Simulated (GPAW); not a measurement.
# Na2MoO4 (Fd-3m): the O K absorption edge

What does one-electron theory with a core hole give for the O K edge of Na2MoO4 (Fd-3m)?

Method: X-ray absorption from dipole matrix elements to empty bands, plane-wave PAW LDA, in GPAW 26.7.0.

## 1. The starting structure

Symmetry: Fd-3m, No. 227, cubic system. Conventional cell: a = 9.109 Å, b = 9.109 Å, c = 9.109 Å, α = 90.00°, β = 90.00°, γ = 90.00°. Nearest to Mo lie 4 O at 1.77 Å. Nearest to Na lie 6 O at 2.40 Å. Nearest to O lie 1 Mo at 1.77 Å and 3 Na at 2.40 Å. Farther neighbours and most contacts between anions are not listed.

## 2. Ground state of the crystal

The ground state comes first: it tells whether the system has a gap, which decides how the excited electron is treated.

The input, scf.py:

```python
import numpy as np
from ase import Atoms
from ase.parallel import parprint, paropen
from gpaw import GPAW, PW, FermiDirac, Mixer, MixerDif, setup_paths
from gpaw.test import gen
setup_paths.insert(0, '.')
gen('O', name='nch1s', xcname='LDA', corehole=(1, 0, 0), write_xml=True)
from gpaw.mpi import world
world.barrier()

atoms = Atoms('Mo2Na4O8',
    cell=[[0, 4.55443967, 4.55443967],
     [4.55443967, 0, 4.55443967],
     [4.55443967, 4.55443967, 0]],
    scaled_positions=[[0.75, 0.75, 0.75],
     [0.5, 0.5, 0.5],
     [0.125, 0.625, 0.125],
     [0.125, 0.125, 0.625],
     [0.625, 0.125, 0.125],
     [0.125, 0.125, 0.125],
     [0.86229, 0.86229, 0.41313],
     [0.38771, 0.83687, 0.38771],
     [0.86229, 0.86229, 0.86229],
     [0.83687, 0.38771, 0.38771],
     [0.86229, 0.41313, 0.86229],
     [0.38771, 0.38771, 0.83687],
     [0.41313, 0.86229, 0.86229],
     [0.38771, 0.38771, 0.38771]],
    pbc=True)
atoms.calc = calc = GPAW(legacy_gpaw=True, mode=PW(500, force_complex_dtype=True), xc='LDA', setups={6: 'nch1s'},
    kpts={'size': (5, 5, 5), 'gamma': True}, occupations=FermiDirac(0.05),
    charge=0, mixer=Mixer(0.1, 5, 50), maxiter=150,
    convergence={'density': 0.0001, 'eigenstates': 1e-6}, txt='scf.txt')
energy = atoms.get_potential_energy() + calc.get_reference_energy()
ef = calc.get_fermi_level()
out = dict(energy=energy, fermi=ef, forces=atoms.get_forces().tolist())
parprint(f'all-electron energy {energy:.4f} eV, Fermi level {ef:.4f} eV')
ev = np.array([[calc.get_eigenvalues(k, s) for k in range(len(calc.get_ibz_k_points()))] for s in range(calc.get_number_of_spins())])
out['homo'], out['lumo'], out['counts'] = ev[ev < ef].max(), ev[ev > ef].min(), sorted(set((ev < ef).sum((0, 2)).tolist()))
out['filled'] = (ev[:, 0] < ef).sum(1).tolist()
import json
with paropen('out.json', 'w') as f:
    json.dump(out, f)
```

Command:

```sh
> OMP_NUM_THREADS=1 mpirun -n 4 gpaw python scf.py
```

Numbers of over 12 decimals in the logs are rounded to 6 here.

Log:

```text
Input parameters:
  convergence: {density: 0.0001,
                eigenstates: 1e-06}
  kpts: {gamma: True,
         size: (5, 5, 5)}
  maxiter: 150
  mixer: {backend: pulay,
          beta: 0.1,
          method: separate,
          nmaxold: 5,
          weight: 50}
  mode: {ecut: 500.0,
         force_complex_dtype: True,
         name: pw}
  occupations: {fixmagmom: False,
                name: fermi-dirac,
                width: 0.05}
  setups: {6: nch1s}

Initialize ...

[... PAW data sets ...]

Reference energy: -253857.724799  # eV

Spin-paired calculation

[... convergence settings ...]
Symmetries present (total): 6
  [... symmetry matrices ...]

125 k-points: 5 x 5 x 5 Monkhorst-Pack grid
19 k-points in the irreducible part of the Brillouin zone
       k-points in crystal coordinates                weights
   0:     0.00000000    0.00000000    0.00000000          1/125
   1:     0.00000000    0.00000000    0.20000000          2/125
   2:     0.00000000    0.00000000    0.40000000          2/125
   3:     0.20000000    0.20000000   -0.40000000          6/125
   4:     0.20000000    0.20000000   -0.20000000          6/125
   5:     0.20000000    0.20000000    0.00000000          6/125
   6:     0.20000000    0.20000000    0.20000000          6/125
   7:     0.20000000    0.20000000    0.40000000          6/125
   8:     0.40000000   -0.20000000    0.00000000         12/125
   9:     0.40000000   -0.20000000    0.20000000         12/125
          ...
  18:     0.40000000    0.40000000    0.40000000          6/125

Wave functions: Plane wave expansion
  Cutoff energy: 500.000 eV
  Number of coefficients (min, max): 4788, 4813
  Pulay-stress correction: 0.000000 eV/Ang^3 (de/decut=0.000000)
  Using FFTW library
  Wavefunction extrapolation:
    Improved wavefunction reuse through dual PAW basis

Occupation numbers: Fermi-Dirac:
  width: 0.0500  # eV

Eigensolver
   Davidson(niter=2)

Densities:
  Coarse grid: 35*35*35 grid
  Fine grid: 70*70*70 grid
  Total Charge: 0.000000

Density mixing:
  Method: separate
  Backend: pulay
  Linear mixing parameter: 0.1
  old densities: 5
  Width of damping distribution: 1.1
  Damping of long wavelength oscillations: 50

[... Hamiltonian set-up ...]
Number of atoms: 14
Number of atomic orbitals: 86
Number of bands in calculation: 67
Number of valence electrons: 104
Bands to converge: occupied

... initialized

Initializing position-dependent things.

Density initialized from atomic densities
Creating initial wave functions:
  67 bands from LCAO basis set

                            O
                      O
                       O Mo

                O          O
                   O
                  Mo O

         Na    O

             Na
              Na
       Na

Atomic positions and initial magnetic moments

Positions:
   0 Mo     6.831660    6.831660    6.831660    ( 0.0000,  0.0000,  0.0000)
   1 Mo     4.554440    4.554440    4.554440    ( 0.0000,  0.0000,  0.0000)
   2 Na     3.415830    1.138610    3.415830    ( 0.0000,  0.0000,  0.0000)
   3 Na     3.415830    3.415830    1.138610    ( 0.0000,  0.0000,  0.0000)
   4 Na     1.138610    3.415830    3.415830    ( 0.0000,  0.0000,  0.0000)
   5 Na     1.138610    1.138610    1.138610    ( 0.0000,  0.0000,  0.0000)
   6 O      5.808823    5.808823    7.854496    ( 0.0000,  0.0000,  0.0000)
[...]
11 O      5.577276    5.577276    3.531604    ( 0.0000,  0.0000,  0.0000)
  12 O      7.854496    5.808823    5.808823    ( 0.0000,  0.0000,  0.0000)
  13 O      3.531604    3.531604    3.531604    ( 0.0000,  0.0000,  0.0000)

Unit cell:
           periodic     x           y           z      points  spacing
  1. axis:    yes    0.000000    4.554440    4.554440    35     0.1503
  2. axis:    yes    4.554440    0.000000    4.554440    35     0.1503
  3. axis:    yes    4.554440    4.554440    0.000000    35     0.1503

  Lengths:   6.440950   6.440950   6.440950
  Angles:   60.000000  60.000000  60.000000

Effective grid spacing dv^(1/3) = 0.1639

iter:   1  -126.228389
iter:   2  -112.683670   -0.59  -0.92
iter:   3  -105.520911   -0.26  -1.07
iter:   4  -105.543093   -1.83  -1.44
iter:   5  -105.367537   -1.71  -1.39
iter:   6  -104.697946   -1.44  -1.63
iter:   7  -104.618449   -2.78  -2.11
iter:   8  -104.608955   -3.41  -2.37
iter:   9  -104.616602c  -3.52  -2.81
iter:  10  -104.608368c  -3.74  -2.58
iter:  11  -104.607771c  -4.43  -3.07
iter:  12  -104.607452c  -4.73  -3.34
iter:  13  -104.607453c  -6.30c -4.03c

Converged after 13 iterations.

Dipole moment: (-1.791078, -1.791078, -1.791114) |e|*Ang

Energy contributions relative to reference atoms: (reference = -253857.724799)

Kinetic:        +29.278216
Potential:      -49.800004
External:        +0.000000
XC:             -82.605656
Entropy (-ST):   -0.000000
Local:           -1.480009
SIC:             +0.000000
--------------------------
Free energy:   -104.607453
Extrapolated:  -104.607453

Showing only first 2 kpts
 Kpt  Band  Eigenvalues  Occupancy
  0    50      0.90578    2.00000
  0    51      0.90583    2.00000
  0    52      5.30793    0.00000
  0    53      5.30793    0.00000

  1    50      0.86770    2.00000
  1    51      0.86838    2.00000
  1    52      5.33299    0.00000
  1    53      5.33299    0.00000

Fermi level: 2.25115

Gap: 4.382 eV
Transition (v -> c):
  (s=0, k=0, n=51, [0.00, 0.00, 0.00]) -> (s=0, k=5, n=52, [0.20, 0.20, 0.00])
Direct/indirect transitions are different
Direct gap: 4.402 eV
Transition at: (s=0, k=0, n=51, [0.00, 0.00, 0.00])

Forces in eV/Ang:
  0 Mo    0.00003    0.00003   -0.00003
  1 Mo   -0.00003   -0.00003    0.00003
  2 Na   -0.00001    0.00001   -0.00001
  3 Na   -0.00001   -0.00001    0.00001
  4 Na    0.00001   -0.00001   -0.00001
  5 Na    0.00001    0.00001    0.00001
  6 O     0.44035    0.44035   -0.44035
[...]
11 O    -0.44036   -0.44036    0.44036
 12 O    -0.44040    0.44034    0.44040
 13 O     0.44040    0.44040    0.44035
Scalar-relativistic atomic LDA calculation for O (Oxygen, Z=8)
Core hole in 1s state (1s occupation: 2.0)
300 radial gridpoints.
|------------------------------------------------|
|------------------------------------------------|
[... the atom generator's iteration count ...]

Energy contributions:
-------------------------
Kinetic:      +74.266897
XC:            -7.772280
Potential:   -141.018865
-------------------------
Total:        -74.524248

state      eigenvalue         ekin         rmax
-----------------------------------------------
1s^2.0 :   -18.772897    28.821965        0.130
2s^2.0 :    -0.872866     3.204810        0.874
2p^4.0 :    -0.337925     2.553337        0.813
-----------------------------------------------
(units: Bohr and Hartree)

Generating PAW setup
Kinetic energy of the core from tauc = 57.689706
Cutoffs:
rc(s)=1.300
rc(p)=1.130
rc(d)=1.170
rc(vbar)=1.300
rc(comp)=1.260
rc(nct)=1.300

Kinetic energy of the core states: 57.643930
Charge: 0.0
Core electrons: 2.0
Valence electrons: 6.0
Pseudo-core charge: 0.000776
Shape function alpha=6.299
Pseudo-electron charge 5.666261
state    eigenvalue         norm
--------------------------------
2s(2) :    -0.872866     1.079797
*s    :     0.127134
2p(4) :    -0.337925     0.876472
*p    :     0.662075
*d    :     0.000000
--------------------------------

Diagonalizing with gridspacing h=0.050

state   all-electron     PAW
-------------------------------
2s:      -0.872866    -0.873954
2p:      -0.337925    -0.341740
*d:                    0.050276
*f:                    0.077289
-------------------------------
all-electron energy -253962.3323 eV, Fermi level 2.2511 eV
```

The job ended after 44 s (4 MPI ranks of Intel Xeon 6975P-C (Granite Rapids), shared host; peak memory 0.33 GiB).

The mesh shows a gap of 4.38 eV, so the hole is first treated in a charged cell, without the excited electron.

## 3. Spectrum without a core hole, O atom 7

Without a hole the spectrum is the empty density of states of the right symmetry on the absorber, weighted by matrix elements. It needs only the small cell and serves as the baseline. The data set with a hole of occupation 0 only carries the core orbital.

The absorber has 1 Mo at 1.77 Å (terminal, site symmetry 3m).

The input, xas.py:

```python
import numpy as np
from ase import Atoms
from ase.parallel import parprint, paropen
from gpaw import GPAW, PW, FermiDirac, Mixer, MixerDif, setup_paths
from gpaw.test import gen
setup_paths.insert(0, '.')
gen('O', name='nch1s', xcname='LDA', corehole=(1, 0, 0), write_xml=True)
from gpaw.mpi import world
world.barrier()

atoms = Atoms('Mo2Na4O8',
    cell=[[0, 4.55443967, 4.55443967],
     [4.55443967, 0, 4.55443967],
     [4.55443967, 4.55443967, 0]],
    scaled_positions=[[0.75, 0.75, 0.75],
     [0.5, 0.5, 0.5],
     [0.125, 0.625, 0.125],
     [0.125, 0.125, 0.625],
     [0.625, 0.125, 0.125],
     [0.125, 0.125, 0.125],
     [0.86229, 0.86229, 0.41313],
     [0.38771, 0.83687, 0.38771],
     [0.86229, 0.86229, 0.86229],
     [0.83687, 0.38771, 0.38771],
     [0.86229, 0.41313, 0.86229],
     [0.38771, 0.38771, 0.83687],
     [0.41313, 0.86229, 0.86229],
     [0.38771, 0.38771, 0.38771]],
    pbc=True)
atoms.calc = calc = GPAW(legacy_gpaw=True, mode=PW(500, force_complex_dtype=True), xc='LDA', setups={6: 'nch1s'},
    kpts={'size': (5, 5, 5), 'gamma': True}, occupations=FermiDirac(0.02),
    charge=0, mixer=Mixer(0.1, 5, 50), maxiter=150,
    convergence={'density': 0.0001, 'eigenstates': 1e-6}, txt='scf.txt')
energy = atoms.get_potential_energy() + calc.get_reference_energy()
ef = calc.get_fermi_level()
out = dict(energy=energy, fermi=ef, forces=atoms.get_forces().tolist())
parprint(f'all-electron energy {energy:.4f} eV, Fermi level {ef:.4f} eV')
ev = np.array([[calc.get_eigenvalues(k, s) for k in range(len(calc.get_ibz_k_points()))] for s in range(calc.get_number_of_spins())])
out['homo'], out['lumo'], out['counts'] = ev[ev < ef].max(), ev[ev > ef].min(), sorted(set((ev < ef).sum((0, 2)).tolist()))
out['filled'] = (ev[:, 0] < ef).sum(1).tolist()

from ase.units import Ha
from gpaw.xas import dipole_matrix_elements
nb = int(calc.get_number_of_electrons() / 2) + 125
top, nb = nb, nb + 8 + nb // 12
nscf = calc.fixed_density(kpts={'size': (4, 4, 4), 'gamma': True}, nbands=nb,
    convergence={'bands': top, 'eigenstates': 5e-3}, maxiter=60, txt='nscf.txt')
cell = atoms.cell.array
ops = [cell.T @ U.T @ np.linalg.inv(cell.T) for U in nscf.wfs.kd.symmetry.op_scc]
filled = [52]  # bands filled in the ground state, by spin
E = np.arange(-25, 34, 0.1)
fwhm = np.interp(E, [4, 25], [0.9, 3.5])
Y, X, zero, highest = 0, 0, 1e9, 1e9
for spin in range(nscf.get_number_of_spins()):
    wfs = nscf.wfs
    mine = wfs.bd.get_slice()  # this rank's bands
    A = dipole_matrix_elements(wfs.setups[6])
    eps = np.zeros((wfs.kd.nibzkpts, nb))
    d = np.zeros((3, A.shape[1], wfs.kd.nibzkpts, nb), complex)
    for kpt in wfs.kpt_u:
        if kpt.s == spin and 6 in kpt.P_ani:
            eps[kpt.k, mine] = kpt.eps_n * Ha
            d[:, :, kpt.k, mine] = (kpt.weight * wfs.nspins / 2) ** 0.5 * np.inner(A, kpt.P_ani[6])
    world.sum(eps)
    world.sum(d)
    T = np.einsum('amkn,bmkn->abkn', d, d.conj()).real
    T = sum(np.einsum('ai,ijkn,bj->abkn', R, T, R) for R in ops) / len(ops)
    empty = np.ones_like(eps, bool) & (np.arange(nb) >= filled[spin])
    zero, highest = min(zero, eps[empty].min()), min(highest, eps[:, top - 1].min())
    lines = [(eps, T, empty)] if spin == 0 else lines + [(eps, T, empty)]
for eps, T, empty in lines:
    f = np.einsum('aakn->akn', T).reshape(3, -1)
    x = eps.ravel() - zero
    w = np.interp(x, E, fwhm) / 2.35482
    g = np.exp(-0.5 * ((E[:, None] - x) / w) ** 2) / (w * (2 * np.pi) ** 0.5)
    Y = Y + (f * empty.ravel()) @ g.T
    X = X + (f * ~empty.ravel()) @ g.T
out.update(E=E.round(2).tolist(), xas=Y.tolist(), xes=X.tolist(), zero=zero, valid=highest - zero, nk=len(eps), nb=nb)
for i in range(0, len(E), 10):
    parprint(f'{E[i]:7.2f}', *(f'{v:10.3e}' for v in Y[:, i]))
import json
with paropen('out.json', 'w') as f:
    json.dump(out, f)
```

Command:

```sh
> OMP_NUM_THREADS=1 mpirun -n 4 gpaw python xas.py
```

Log:

```text
Input parameters:
  convergence: {density: 0.0001,
                eigenstates: 1e-06}
  kpts: {gamma: True,
         size: (5, 5, 5)}
  maxiter: 150
  mixer: {backend: pulay,
          beta: 0.1,
          method: separate,
          nmaxold: 5,
          weight: 50}
  mode: {ecut: 500.0,
         force_complex_dtype: True,
         name: pw}
  occupations: {fixmagmom: False,
                name: fermi-dirac,
[...]
*p    :     0.662075
*d    :     0.000000
--------------------------------

Diagonalizing with gridspacing h=0.050

state   all-electron     PAW
-------------------------------
2s:      -0.872866    -0.873954
2p:      -0.337925    -0.341740
*d:                    0.050276
*f:                    0.077289
-------------------------------
all-electron energy -253962.3323 eV, Fermi level 2.1511 eV
[...]
32.00  4.956e-05  4.956e-05  4.956e-05
  33.00  4.812e-05  4.812e-05  4.812e-05
[key lines of the parts left out:]
Converged after 13 iterations.
Dipole moment: (-1.791078, -1.791078, -1.791114) |e|*Ang
Free energy:   -104.607453
Fermi level: 2.15115
```

Run time: 97 s. Hardware: 4 MPI ranks; peak memory 0.48 GiB.

The O K spectrum, O atom 7, no core hole (energy from the lowest empty level; intensity scaled to a mean of 1 over the first 20 eV):

| E (eV) | intensity |
| --- | --- |
| -2.0 | 0.00 |
| -1.5 | 0.00 |
| -1.0 | 0.02 |
| -0.5 | 0.50 |
| 0.0 | 2.31 |
| 0.5 | 2.42 |
| 1.0 | 1.33 |
| 1.5 | 2.21 |
| 2.0 | 2.26 |
| 2.5 | 1.76 |
| 3.0 | 0.94 |
| 3.5 | 0.34 |
| 4.0 | 0.60 |
| 4.5 | 0.86 |
| 5.0 | 0.78 |
| 5.5 | 0.77 |
| 6.0 | 0.80 |
| 6.5 | 1.00 |
| 7.0 | 1.35 |
| 7.5 | 1.57 |
| 8.0 | 1.61 |
| 8.5 | 1.44 |
| 9.0 | 1.22 |
| 9.5 | 1.04 |
| 10.0 | 0.85 |
| 10.5 | 0.63 |
| 11.0 | 0.47 |
| 11.5 | 0.42 |
| 12.0 | 0.45 |
| 12.5 | 0.55 |
| 13.0 | 0.69 |
| 13.5 | 0.84 |
| 14.0 | 0.94 |
| 14.5 | 0.98 |
| 15.0 | 0.95 |
| 15.5 | 0.88 |
| 16.0 | 0.81 |
| 16.5 | 0.77 |
| 17.0 | 0.74 |
| 17.5 | 0.72 |
| 18.0 | 0.69 |
| 18.5 | 0.65 |
| 19.0 | 0.60 |
| 19.5 | 0.56 |
| 20.0 | 0.54 |
| 20.5 | 0.54 |
| 21.0 | 0.55 |
| 21.5 | 0.58 |
| 22.0 | 0.62 |
| 22.5 | 0.67 |
| 23.0 | 0.73 |
| 23.5 | 0.79 |
| 24.0 | 0.86 |
| 24.5 | 0.90 |
| 25.0 | 0.92 |
| 25.5 | 0.90 |
| 26.0 | 0.87 |
| 26.5 | 0.82 |
| 27.0 | 0.76 |
| 27.5 | 0.72 |
| 28.0 | 0.68 |
| 28.5 | 0.66 |
| 29.0 | 0.64 |
| 29.5 | 0.62 |
| 30.0 | 0.60 |
| 30.5 | 0.59 |
| 31.0 | 0.57 |
| 31.5 | 0.56 |
| 32.0 | 0.55 |

Main maxima below 24 eV (height): 0.3 eV (2.81), 1.7 eV (2.43), 4.6 eV (0.86), 7.8 eV (1.62) and 14.5 eV (0.98). A K edge sees empty p states; the first features are O p mixed into the empty d states of the Mo neighbours, and the broad ones above probably into the cations' higher empty bands.

The same matrix elements for filled bands give the O K emission of O atom 7 (ground-state approximation; energy from the lowest empty level, largest value 1):

| E (eV) | emission |
| --- | --- |
| -24.00 | 0.00 |
| -23.25 | 0.00 |
| -22.50 | 0.00 |
| -21.75 | 0.00 |
| -21.00 | 0.00 |
| -20.25 | 0.00 |
| -19.50 | 0.01 |
| -18.75 | 0.00 |
| -18.00 | 0.00 |
| -17.25 | 0.00 |
| -16.50 | 0.00 |
| -15.75 | 0.00 |
| -15.00 | 0.00 |
| -14.25 | 0.00 |
| -13.50 | 0.00 |
| -12.75 | 0.00 |
| -12.00 | 0.00 |
| -11.25 | 0.00 |
| -10.50 | 0.00 |
| -9.75 | 0.00 |
| -9.00 | 0.01 |
| -8.25 | 0.24 |
| -7.50 | 0.54 |
| -6.75 | 0.31 |
| -6.00 | 0.42 |
| -5.25 | 0.63 |
| -4.50 | 0.90 |
| -3.75 | 0.09 |
| -3.00 | 0.00 |
| -2.25 | 0.00 |
| -1.50 | 0.00 |
| -0.75 | 0.00 |
| 0.00 | 0.00 |
| 0.75 | 0.00 |
| 1.50 | 0.00 |
| 2.25 | 0.00 |
| 3.00 | 0.00 |

Emission maxima: -7.6 eV (0.54) and -4.8 eV (1.00).

## 4. Reference energy of the cell

The photon energy needs a difference of total energies, so the cell and mesh of the coming hole run are first run without a hole.

scf.py, as its differences from that of step 2:

```diff
@@ -30,3 +30,3 @@
 atoms.calc = calc = GPAW(legacy_gpaw=True, mode=PW(500, force_complex_dtype=True), xc='LDA', setups={6: 'nch1s'},
-    kpts={'size': (5, 5, 5), 'gamma': True}, occupations=FermiDirac(0.05),
+    kpts={'size': (4, 4, 4), 'gamma': True}, occupations=FermiDirac(0.02),
     charge=0, mixer=Mixer(0.1, 5, 50), maxiter=150,
```

Command:

```sh
> OMP_NUM_THREADS=1 mpirun -n 4 gpaw python scf.py
```

Log:

```text
Input parameters:
  convergence: {density: 0.0001,
                eigenstates: 1e-06}
  kpts: {gamma: True,
         size: (4, 4, 4)}
  maxiter: 150
  mixer: {backend: pulay,
          beta: 0.1,
          method: separate,
          nmaxold: 5,
          weight: 50}
  mode: {ecut: 500.0,
         force_complex_dtype: True,
         name: pw}
  occupations: {fixmagmom: False,
                name: fermi-dirac,
[...]
2s(2) :    -0.872866     1.079797
*s    :     0.127134
2p(4) :    -0.337925     0.876472
*p    :     0.662075
*d    :     0.000000
--------------------------------

Diagonalizing with gridspacing h=0.050

state   all-electron     PAW
-------------------------------
2s:      -0.872866    -0.873954
2p:      -0.337925    -0.341740
*d:                    0.050276
*f:                    0.077289
-------------------------------
all-electron energy -253962.3235 eV, Fermi level 2.1511 eV
[key lines of the parts left out:]
Converged after 13 iterations.
Dipole moment: (-1.790222, -1.790222, -1.790257) |e|*Ang
Free energy:   -104.598704
Fermi level: 2.15115
```

It took 36 s on 4 MPI ranks; peak memory 0.32 GiB; 2.4 min of CPU time.

Reference energy: -253962.323 eV with the cores included.

(Part 1 of 3 ends here.)

[Banner, clock and machine lines of the logs are left out without a mark of their own.]

[Logs are printed without paths, hosts, clocks, repeated set-up lines and the standing remarks that a program may print on its own settings, such as how far it seeks lower states.]

[Hosts, paths, dates, database ids (printed as entryN), source tags and the programs' standing remarks are cut or masked in the printed files.]

[Lists of maxima count a maximum above −3 eV only where it reaches 4 % of the highest in the window and stands out from its surroundings by 2 % of it (1.5 % where it reaches 55 %); shoulders and weaker maxima are passed over, and of the rest the first, up to two pre-edge ones and the few strongest are named.]
